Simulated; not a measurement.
# Simulated STM of Ru(0001)-(2x1)-Li, fcc site, part 2 of 3

What would an STM show on Ru(0001)-(2x1)-Li, fcc site at several biases?

Plane-wave DFT, PBE, built-in PAW (the session's first sound run).

So far, work function, upper face (eV): step 2 (relaxing the slab) 2.28.

### 3. Images and spectra

This step: plane-wave DFT, PBE, built-in PAW; Tersoff-Hamann images.

In the Tersoff-Hamann model the current follows the density of the states between the Fermi level and the bias, at the tip's place. That density is a faint tail, so the mesh is dense, empty bands are added and converged tightly, and narrow windows give the spectrum.

input.yaml

```yaml
crystal:
  lattice:
    - [5.4, 0.0, 0.0]
    - [1.35, 2.3382685902, 0.0]
    - [0.0, 0.0, 25.7342308321]
  atoms:
    - { symbol: Ru, position: [0.33333333, 0.66666667, 0.330299361] }
    - { symbol: Ru, position: [0.83333333, 0.66666667, 0.330299361] }
    - { symbol: Ru, position: [0.0, 0.0, 0.4133949085] }
    - { symbol: Ru, position: [0.5, 0.0, 0.4133949085] }
    - { symbol: Ru, position: [0.3342747399, 0.6657252601, 0.4973176037] }
    - { symbol: Ru, position: [0.8322264022, 0.6677735978, 0.4962787489] }
    - { symbol: Ru, position: [-0.0033624855, 0.0033624855, 0.5775647269] }
    - { symbol: Ru, position: [0.5025688897, -0.0025688897, 0.5794811284] }
    - { symbol: Li, position: [0.0963679774, 0.4036320226, 0.6611997527] }
kpoints:
  mp_grid: { grid: [12, 24, 1] }
hamiltonian:
  xc: pbe
scf:
  occupations: { method: fermi_dirac, width: 0.05 }
  convergence: { dr2_threshold: 1.0e-09 }
  n_extra_bands: 20
efield:
  axis: 3
  dipole_correction: true
  ramp_position: 0.97
  ramp_width: 0.06
output:
  band_densities:
    - { e_range: [-0.1, 0] }
    - { e_range: [-0.5, 0] }
    - { e_range: [-1.0, 0] }
    - { e_range: [0, 0.1] }
    - { e_range: [0, 0.5] }
    - { e_range: [0, 1.0] }
    - { e_range: [-2.0, -1.8] }
    - { e_range: [-1.8, -1.6] }
    - { e_range: [-1.6, -1.4] }
    - { e_range: [-1.4, -1.2] }
    - { e_range: [-1.2, -1.0] }
    - { e_range: [-1.0, -0.8] }
    - { e_range: [-0.8, -0.6] }
    - { e_range: [-0.6, -0.4] }
    - { e_range: [-0.4, -0.2] }
    - { e_range: [-0.2, 0.0] }
    - { e_range: [0.0, 0.2] }
    - { e_range: [0.2, 0.4] }
    - { e_range: [0.4, 0.6] }
    - { e_range: [0.6, 0.8] }
    - { e_range: [0.8, 1.0] }
    - { e_range: [1.0, 1.2] }
    - { e_range: [1.2, 1.4] }
    - { e_range: [1.4, 1.6] }
    - { e_range: [1.6, 1.8] }
    - { e_range: [1.8, 2.0] }
  band_residual_tolerance: 0.0001
  dos: { projected: true, e_range: [-5, 4] }
  write_potential: true
  write_density: true
  volumetric_format: npy
```

On the command line:

```console
dft run input.yaml --threads 4 --pin off --max-ram 6144MiB --backend cpu --events-out ev --progress --plain --runs-dir out
```

Numbers of over 12 decimals in the logs are rounded to 6 here.

Log:

```text
[...]
Crystal: 9 atoms, lattice volume = 324.937 Å³
Basis set: ecut = 420 eV, 6337 PW (Γ)
Bands: 86, of which v1, the nominal top of the filled ones, is band 66 counted from 1 (65 counted from 0)
Symmetry: 2 space group operations
[...]
k-points: 85 of 288 (time reversal used)
[...]
SCF iter   1: F=—  HF=-47230.896358 eV  |F-HF|=—  |Δ(HF+E_count)|=         —  Δρ=1.42e-2  dr2=1.52e1  ethr=1.77e-3  p=0.255 e·Å  D=1.42e-1 V/Å  ΔV_dip=-3.65 eV  dr2_dipole=7.60e0  V_vac-E_F(+/−)=1.20/4.84 eV  ⟨swp⟩=8.1  Hψ=30782  notcnv=0  defer=214
[...]
SCF iter  13: F=-47230.628910 eV  HF=-47230.628910 eV  |F-HF|=5.09e-11  |Δ(HF+E_count)|=   1.62e-9  Δρ=2.23e-7  dr2=3.50e-10  ethr=1.00e-12  p=0.201 e·Å  D=1.12e-1 V/Å  ΔV_dip=-2.88 eV  dr2_dipole=8.89e-12  V_vac-E_F(+/−)=2.19/5.07 eV  ⟨swp⟩=19.5  Hψ=29277  notcnv=0
SCF 1 converged in 13 iterations: F = -47230.628910 eV  dr2 = 3.50e-10
[...]
NSCF: frozen V_eff on 24 k-points
efield: sawtooth ramp at fractional position 0.9700 (kept from the solve that this one continues, or follows in the run), width 0.0600; the density the first Hamiltonian is built on has a dipole p = 0.201 e·Å; the dipole correction subtracts the counter field D = 1.12e-1 V/Å, which shifts the + side's vacuum level by -2.88 eV against the − side's; the planar-averaged density in the ramp window peaks in size at 2.8e-6 e/Å³
[...]
SCF converged after 13 iterations
Free energy (F): -47230.628910 eV
[...]
Internal energy: -47230.548214 eV  (E = F + TS)
E sigma→0 (E₀):  -47230.588562 eV
Entropy (-TS):   -0.080697 eV (-8.966 meV/atom)
Fermi energy:    5.776624 eV
Dipole field:    D = 0.111723 V/Å  (p = 0.200622 e·Å, saw-weighted, corrected)
Work function:   Φ+ = 2.1932 eV   Φ− = 5.0682 eV
[...]
--- Band table (eV; the first three rows and the last of 85) ---
  k-point 0: bands = [... 62 lower, 4.9627, 5.7803, 5.9124, 5.9450, 5.9468, 6.1294, 6.6567, 6.7435, ... 16 higher]
  k-point 1: bands = [... 62 lower, 4.9438, 5.6363, 5.9050, 5.9181, 5.9306, 5.9966, 6.3525, 6.7027, ... 16 higher]
  k-point 2: bands = [... 62 lower, 4.8986, 5.3395, 5.5510, 5.7714, 5.8842, 5.9536, 6.2564, 6.3494, ... 16 higher]
  k-point 84: bands = [... 62 lower, 5.1575, 5.4656, 5.7421, 5.9495, 6.0210, 6.6489, 6.7262, 7.1680, ... 16 higher]
--- Band densities, each state counted as filled ---
  window                                       electrons  max residual (eV)  cut levels
  e_range: [-0.1, 0]                            0.777778             4.8e-6           0
  e_range: [-0.5, 0]                            4.847222             4.8e-6           0
  e_range: [-1, 0]                              8.673611             4.8e-6           0
  e_range: [0, 0.1]                             1.187500             2.2e-5           0
  e_range: [0, 0.5]                             5.284722             4.3e-5           0
  e_range: [0, 1]                              10.895833             4.6e-5           0
  e_range: [-2, -1.8]                           3.055556             3.0e-6           0
  e_range: [-1.8, -1.6]                         2.687500             2.8e-6           0
  e_range: [-1.6, -1.4]                         2.868056             3.0e-6           0
  e_range: [-1.4, -1.2]                         2.333333             3.0e-6           0
  e_range: [-1.2, -1]                           2.006944             2.9e-6           0
  e_range: [-1, -0.8]                           1.131944             2.7e-6           0
  e_range: [-0.8, -0.6]                         1.708333             2.9e-6           0
  e_range: [-0.6, -0.4]                         2.305556             3.2e-6           0
  e_range: [-0.4, -0.2]                         1.798611             3.2e-6           0
  e_range: [-0.2, 0]                            1.729167             4.8e-6           0
  e_range: [0, 0.2]                             2.312500             4.2e-5           0
  e_range: [0.2, 0.4]                           1.847222             4.3e-5           0
  e_range: [0.4, 0.6]                           1.763889             4.0e-5           0
  e_range: [0.6, 0.8]                           2.138889             4.6e-5           0
  e_range: [0.8, 1]                             2.833333             3.5e-5           0
  e_range: [1, 1.2]                             2.486111             3.1e-5           0
  e_range: [1.2, 1.4]                           3.125000             3.5e-5           0
  e_range: [1.4, 1.6]                           2.576389             2.9e-5           0
  e_range: [1.6, 1.8]                           2.006944             3.1e-5           0
  e_range: [1.8, 2]                             0.798611             2.9e-5           0
```

It took 2.4 min on 4 threads of Arm Neoverse V1, shared host; peak memory 2.5 GiB; 9.6 min of CPU time.

The column dr2 measures how far the density is from self-consistency, as an energy; F and HF (Harris–Foulkes) agree once it is small.

This step gave:

| Item | Value |
| --- | --- |
| energy at zero smearing | -47230.5886 eV |
| work function, upper face | 2.193 eV |
| work function, lower face | 5.068 eV |
| dipole along the normal | 0.2006 e·Å |
| decay constant at -0.1 V | 0.7990 Å⁻¹ |
| decay constant at -0.5 V | 0.8290 Å⁻¹ |
| decay constant at -1 V | 0.8301 Å⁻¹ |
| decay constant at +0.1 V | 0.6978 Å⁻¹ |
| decay constant at +0.5 V | 0.6363 Å⁻¹ |
| decay constant at +1 V | 0.6199 Å⁻¹ |
| step between the vacuum levels | -2.875 eV |

Tip height over the top atom over a1 and a2. Constant current at the density 1.824e-03 e/Å^3, sample bias +0.5 V.

Ten even steps from '_' (2.71 Å) to '@' (3.18 Å):
```
@@@@@@@@@@%%##**==--..______..::==++##%%
@@@@@@@@@@%%##**==--..______..::==++##%%
@@@@@@@@@@%%##**==--..______..::==++##%%
@@@@@@@@@@%%##**==--..______..::==++##%%
@@@@@@@@@@%%##**==--..______..::==++##%%
@@@@@@@@@@%%##**==--..______..::==++##%%
@@@@@@@@@@%%##**==--..______..::==++##%%
@@@@@@@@@@%%##**==--..______..::==++##%%
@@@@@@@@@@%%##**==--..______..::==++##%%
@@@@@@@@@@%%##**==--..______..::==++##%%
@@@@@@@@@@%%##**==--..______..::==++##%%
@@@@@@@@@@%%##**==--..______..::==++##%%
@@@@@@@@@@%%##**==--..______..::==++##%%
@@@@@@@@@@%%##**==--..______..::==++##%%
@@@@@@@@@@%%##**==--..______..::==++##%%
@@@@@@@@@@%%##**==--..______..::==++##%%
@@@@@@@@@@%%##**==--..______..::==++##%%
@@@@@@@@@@%%##**==--..______..::==++##%%
@@@@@@@@@@%%##**==--..______..::==++##%%
@@@@@@@@@@%%##**==--..______..::==++##%%
```
Columns: a1 from 0 to 0.95; rows upwards: a2 from 0 to 0.95.

Tip height over the top atom over a1 and a2. Constant current at the density 4.388e-03 e/Å^3, sample bias +1 V.

Values in Å, 12 rows by 16 columns, each cell a mean:
```
3.20 3.23 3.23 3.20 3.13 3.04 2.93 2.80 2.65 2.56 2.56 2.65 2.80 2.93 3.04 3.13
3.20 3.23 3.23 3.20 3.13 3.04 2.93 2.79 2.65 2.56 2.56 2.65 2.80 2.93 3.04 3.13
3.20 3.23 3.23 3.20 3.13 3.04 2.93 2.79 2.64 2.56 2.56 2.65 2.80 2.93 3.04 3.13
3.20 3.23 3.23 3.20 3.13 3.04 2.93 2.80 2.64 2.56 2.56 2.65 2.80 2.93 3.04 3.13
3.20 3.23 3.23 3.20 3.13 3.04 2.93 2.80 2.64 2.56 2.56 2.65 2.80 2.93 3.04 3.13
3.20 3.23 3.23 3.20 3.13 3.04 2.93 2.80 2.64 2.56 2.56 2.64 2.80 2.93 3.04 3.13
3.20 3.23 3.23 3.20 3.13 3.04 2.93 2.80 2.64 2.56 2.56 2.64 2.80 2.93 3.04 3.13
3.20 3.23 3.23 3.20 3.13 3.04 2.93 2.79 2.64 2.56 2.56 2.64 2.80 2.93 3.04 3.13
3.20 3.23 3.23 3.20 3.13 3.04 2.93 2.79 2.64 2.56 2.56 2.64 2.80 2.93 3.04 3.13
3.20 3.23 3.23 3.20 3.13 3.04 2.93 2.80 2.64 2.56 2.56 2.64 2.80 2.93 3.04 3.13
3.20 3.23 3.23 3.20 3.13 3.04 2.93 2.80 2.65 2.56 2.56 2.64 2.80 2.93 3.05 3.13
3.20 3.23 3.23 3.20 3.13 3.04 2.93 2.80 2.65 2.56 2.56 2.65 2.80 2.93 3.04 3.13
```
Columns: a1 from 0 to 0.95; rows upwards: a2 from 0 to 0.95.

Tip height over the top atom over a1 and a2. Constant current at the density 1.233e-05 e/Å^3, sample bias -0.1 V.

Values in Å, 12 rows by 16 columns, each cell a mean:
```
3.11 3.13 3.12 3.11 3.07 3.03 2.99 2.95 2.91 2.89 2.88 2.89 2.93 2.97 3.02 3.07
3.09 3.12 3.13 3.12 3.09 3.05 3.01 2.97 2.92 2.89 2.88 2.88 2.91 2.95 2.99 3.04
3.06 3.10 3.12 3.12 3.10 3.07 3.03 2.98 2.93 2.90 2.89 2.88 2.90 2.93 2.97 3.01
3.02 3.06 3.09 3.11 3.10 3.07 3.04 2.99 2.94 2.91 2.90 2.89 2.90 2.92 2.94 2.98
2.99 3.03 3.06 3.08 3.08 3.07 3.04 3.00 2.95 2.92 2.91 2.91 2.91 2.92 2.94 2.96
2.97 2.99 3.02 3.05 3.06 3.05 3.03 3.00 2.96 2.93 2.92 2.92 2.93 2.94 2.95 2.96
2.98 2.98 2.99 3.01 3.03 3.03 3.02 2.99 2.96 2.93 2.93 2.93 2.95 2.97 2.98 2.98
3.00 2.99 2.99 3.00 3.01 3.01 3.00 2.98 2.95 2.93 2.93 2.94 2.97 2.99 3.01 3.01
3.04 3.02 3.01 3.00 2.99 2.99 2.98 2.96 2.94 2.92 2.92 2.94 2.98 3.01 3.03 3.04
3.07 3.06 3.04 3.02 3.00 2.98 2.97 2.95 2.93 2.91 2.91 2.93 2.97 3.01 3.05 3.07
3.10 3.09 3.08 3.05 3.02 2.99 2.97 2.94 2.92 2.90 2.90 2.92 2.96 3.01 3.05 3.08
3.11 3.12 3.11 3.08 3.04 3.01 2.97 2.94 2.91 2.90 2.89 2.91 2.95 3.00 3.04 3.08
```
Columns: a1 from 0 to 0.95; rows upwards: a2 from 0 to 0.95.

Tip height over the top atom over a1 and a2. Constant current at the density 1.281e-04 e/Å^3, sample bias -0.5 V.

Ten even steps from '0' (2.87 Å) to '9' (3.12 Å):
```
99998764321000123578
99999865321000023568
89999865321000023467
89999875421000013467
89999875421000013457
78999875421000013456
78898876431000123456
78888875431000123456
77888765431100123456
77777765431100123456
77777765431101123456
77777665421101124566
77777654321101134567
78777654321001134567
88877654321001134577
88877654321000134678
89887654321000134678
99987654321000124678
99998754321000124578
99998764321000124578
```
Columns: a1 from 0 to 0.95; rows upwards: a2 from 0 to 0.95.

Density over a1 and a2. Constant height 4.5 Å over the top atom, sample bias -0.5 V.

Values in units of 1e-5 e/Å³, 12 rows by 16 columns, each cell a mean:
```
1.1 1.2 1.2 1.1 1.1 1.1 1.1 1.0 1.0 1.0 1.0 1.0 1.0 1.1 1.1 1.1
1.1 1.2 1.2 1.1 1.1 1.1 1.1 1.0 1.0 1.0 1.0 1.0 1.0 1.1 1.1 1.1
1.1 1.1 1.2 1.1 1.1 1.1 1.1 1.0 1.0 1.0 1.0 1.0 1.0 1.1 1.1 1.1
1.1 1.1 1.1 1.1 1.1 1.1 1.1 1.0 1.0 1.0 1.0 1.0 1.0 1.1 1.1 1.1
1.1 1.1 1.1 1.1 1.1 1.1 1.1 1.0 1.0 1.0 1.0 1.0 1.0 1.1 1.1 1.1
1.1 1.1 1.1 1.1 1.1 1.1 1.1 1.0 1.0 1.0 1.0 1.0 1.0 1.1 1.1 1.1
1.1 1.1 1.1 1.1 1.1 1.1 1.1 1.0 1.0 1.0 1.0 1.0 1.0 1.1 1.1 1.1
1.1 1.1 1.1 1.1 1.1 1.1 1.1 1.0 1.0 1.0 1.0 1.0 1.0 1.1 1.1 1.1
1.1 1.1 1.1 1.1 1.1 1.1 1.1 1.0 1.0 1.0 1.0 1.0 1.0 1.1 1.1 1.1
1.1 1.1 1.1 1.1 1.1 1.1 1.1 1.0 1.0 1.0 1.0 1.0 1.0 1.1 1.1 1.1
1.1 1.1 1.1 1.1 1.1 1.1 1.1 1.0 1.0 1.0 1.0 1.0 1.0 1.1 1.1 1.1
1.1 1.2 1.1 1.1 1.1 1.1 1.1 1.0 1.0 1.0 1.0 1.0 1.0 1.1 1.1 1.1
```
Columns: a1 from 0 to 0.95; rows upwards: a2 from 0 to 0.95.

Table of local density of states 4 A over the top atom by energy, zero at the Fermi level; values in e/(Å³ eV):

```csv
energy (eV),mean over the cell,over Li (atom 9),over Ru (atom 7)
-1.90,6.8e-6,7.5e-6,7.6e-6
-1.70,1.2e-5,1.3e-5,1.3e-5
-1.50,1.4e-5,1.5e-5,1.6e-5
-1.30,2.7e-5,2.9e-5,3.0e-5
-1.10,6.1e-5,6.7e-5,6.8e-5
-0.90,1.2e-4,1.3e-4,1.3e-4
-0.70,2.5e-5,2.7e-5,3.0e-5
-0.50,7.6e-5,8.3e-5,8.6e-5
-0.30,3.4e-5,3.8e-5,4.0e-5
-0.10,4.1e-5,4.1e-5,4.1e-5
-0.05,2.4e-5,2.5e-5,2.6e-5
0.05,4.1e-4,4.5e-4,4.5e-4
0.10,5.6e-4,6.1e-4,6.1e-4
0.30,0.00131,0.00147,0.00146
0.50,0.00163,0.00184,0.00182
0.70,0.00163,0.00198,0.00197
0.90,0.00157,0.00198,0.00197
1.10,0.00167,0.00205,0.00201
1.30,0.00123,0.00151,0.00148
1.50,0.00122,0.00144,0.00145
1.70,0.00163,0.00187,0.00192
1.90,0.00234,0.00257,0.00260
```

States from -0.1 to 0 eV. Planar mean of the window's density against height over the top atom:

```csv
height over the top atom (Å),planar mean of the window's density (e/Å³)
1.50,1.6e-4
1.75,1.0e-4
2.00,6.8e-5
2.25,4.4e-5
2.50,2.9e-5
2.75,1.9e-5
3.00,1.2e-5
3.25,8.2e-6
3.50,5.4e-6
3.75,3.6e-6
4.00,2.4e-6
4.25,1.6e-6
4.50,1.1e-6
4.75,7.4e-7
5.00,5.0e-7
5.25,3.4e-7
5.50,2.3e-7
5.75,1.5e-7
6.00,1.0e-7
6.25,6.8e-8
6.50,4.6e-8
6.75,3.0e-8
7.00,2.0e-8
```

Projected DOS per atom over height of the atomic layer and energy from the Fermi level. Layers: Ru2 Ru2 Ru2 Ru2 Li from below.

Ten even steps from '0' (0.01 states/eV) to '9' (2.50 states/eV), each cell a mean:
```
00000
00000
10000
10010
11110
34431
57851
65551
43341
63351
63350
53340
53340
85570
96680
54570
76670
33340
44440
45540
66560
33330
```
Columns: height of the atomic layer (Å) from 8.5 to 17.0; rows upwards: energy from the Fermi level (eV) from -4.97 to 3.92.

Band density in the ca plane at fractional y = 0.000, with atoms of Ru within 0.2 Å of it.

Values in units of 1e-2 Å⁻³, 8 rows by 16 columns, each cell a mean:
```
0.3 0.2 1.6 1.4 0.2 0.2 1.9 2.5 0.7 0.2 0.0 0.0 0.0 0.0 0.0 0.0
0.8 0.6 0.3 0.3 0.5 0.5 0.3 0.4 0.2 0.1 0.0 0.0 0.0 0.0 0.0 0.0
0.6 0.4 0.5 0.5 0.4 0.4 0.4 0.6 0.2 0.1 0.0 0.0 0.0 0.0 0.0 0.0
0.3 0.3 2.2 1.8 0.1 0.1 2.3 2.9 0.5 0.1 0.0 0.0 0.0 0.0 0.0 0.0
0.3 0.2 1.6 1.4 0.2 0.1 1.5 2.3 0.5 0.1 0.0 0.0 0.0 0.0 0.0 0.0
0.9 0.7 0.3 0.3 0.4 0.5 0.2 0.3 0.2 0.1 0.0 0.0 0.0 0.0 0.0 0.0
0.8 0.5 0.5 0.5 0.4 0.4 0.5 0.6 0.4 0.2 0.0 0.0 0.0 0.0 0.0 0.0
0.3 0.2 2.2 1.9 0.2 0.1 2.8 3.0 0.8 0.3 0.1 0.0 0.0 0.0 0.0 0.0
```
Columns run along c (16.0 Å, from fractional 0.31 to 0.93 of the cell), rows up along a (5.4 Å). Atoms in or near the plane, at fractional coordinates: Ru at (0.41, 0.00), Ru at (0.41, 0.50), Ru at (0.58, 0.00), Ru at (0.58, 0.50).

Band density in the ca plane at fractional y = 0.000, with atoms of Ru within 0.2 Å of it.

Ten steps, logarithmic in the rise over the least value, from '0' (0.00 Å⁻³) to '9' (0.30 Å⁻³), each cell a mean:
```
33333578875323323799986543321100000000000000
55543357764444433577765433211000000000000000
66664234443456643345543322211000000000000000
66765223333456653344443222110000000000000000
56654346654445543466654321110000000000000000
44433468775333323688875422110000000000000000
33333588886322213799986432110000000000000000
43333578875323223699986432110000000000000000
55543357764344433577765332111000000000000000
66664334443345643345543332211000000000000000
66765323333346653344433333211000000000000000
56654345654445543466654443321100000000000000
44433468875334323688876544321100000000000000
33333589986322213799986544321100000000000000
```
Columns run along c (16.0 Å, from fractional 0.31 to 0.93 of the cell), rows up along a (5.4 Å). Atoms in or near the plane, at fractional coordinates: Ru at (0.41, 0.00), Ru at (0.41, 0.50), Ru at (0.58, 0.00), Ru at (0.58, 0.50).

Band density in the ca plane at fractional y = 0.000, with atoms of Ru within 0.2 Å of it.

Ten steps, logarithmic in the rise over the least value, from '0' (0.00 Å⁻³) to '9' (0.54 Å⁻³), each cell a mean:
```
44333578875323323799976543321100000000000000
55543357764444433578765433221100000000000000
66664334443456643355543322211000000000000000
66764223333456653344443322111000000000000000
56654346654445543466654322110000000000000000
44433468875333323689875322110000000000000000
33333579885322213799976432110000000000000000
44333578875323323699976432111000000000000000
55543357764344433577765332211000000000000000
66664334443345643345543332211000000000000000
66765323333346653344443332221100000000000000
56654346654345543466654433221100000000000000
44433468875333333688875543321100000000000000
33333578885322213799986543321100000000000000
```
Columns run along c (16.0 Å, from fractional 0.31 to 0.93 of the cell), rows up along a (5.4 Å). Atoms in or near the plane, at fractional coordinates: Ru at (0.41, 0.00), Ru at (0.41, 0.50), Ru at (0.58, 0.00), Ru at (0.58, 0.50).

By hand: a state at energy E under a flat barrier decays with κ = 0.512 √(barrier in eV) Å⁻¹. For the window at +0.1 V the mean barrier is 2.19 − (+0.05) = 2.14 eV, so κ = 0.75 Å⁻¹ for states at the zone centre; the fit gives 0.70 Å⁻¹. It is smaller, as where the barrier has not reached its full height so near the surface.

Over the biases and setpoints the corrugation runs from 0.064 to 0.69 Å.

(Part 2 of 3 ends here.)

[Logs are printed without paths, hosts, clocks, repeated set-up lines and the standing remarks that a program may print on its own settings, such as how far it seeks lower states.]

[Hosts, paths, dates, database ids (printed as entryN), source tags and the programs' standing remarks are cut or masked in the printed files.]
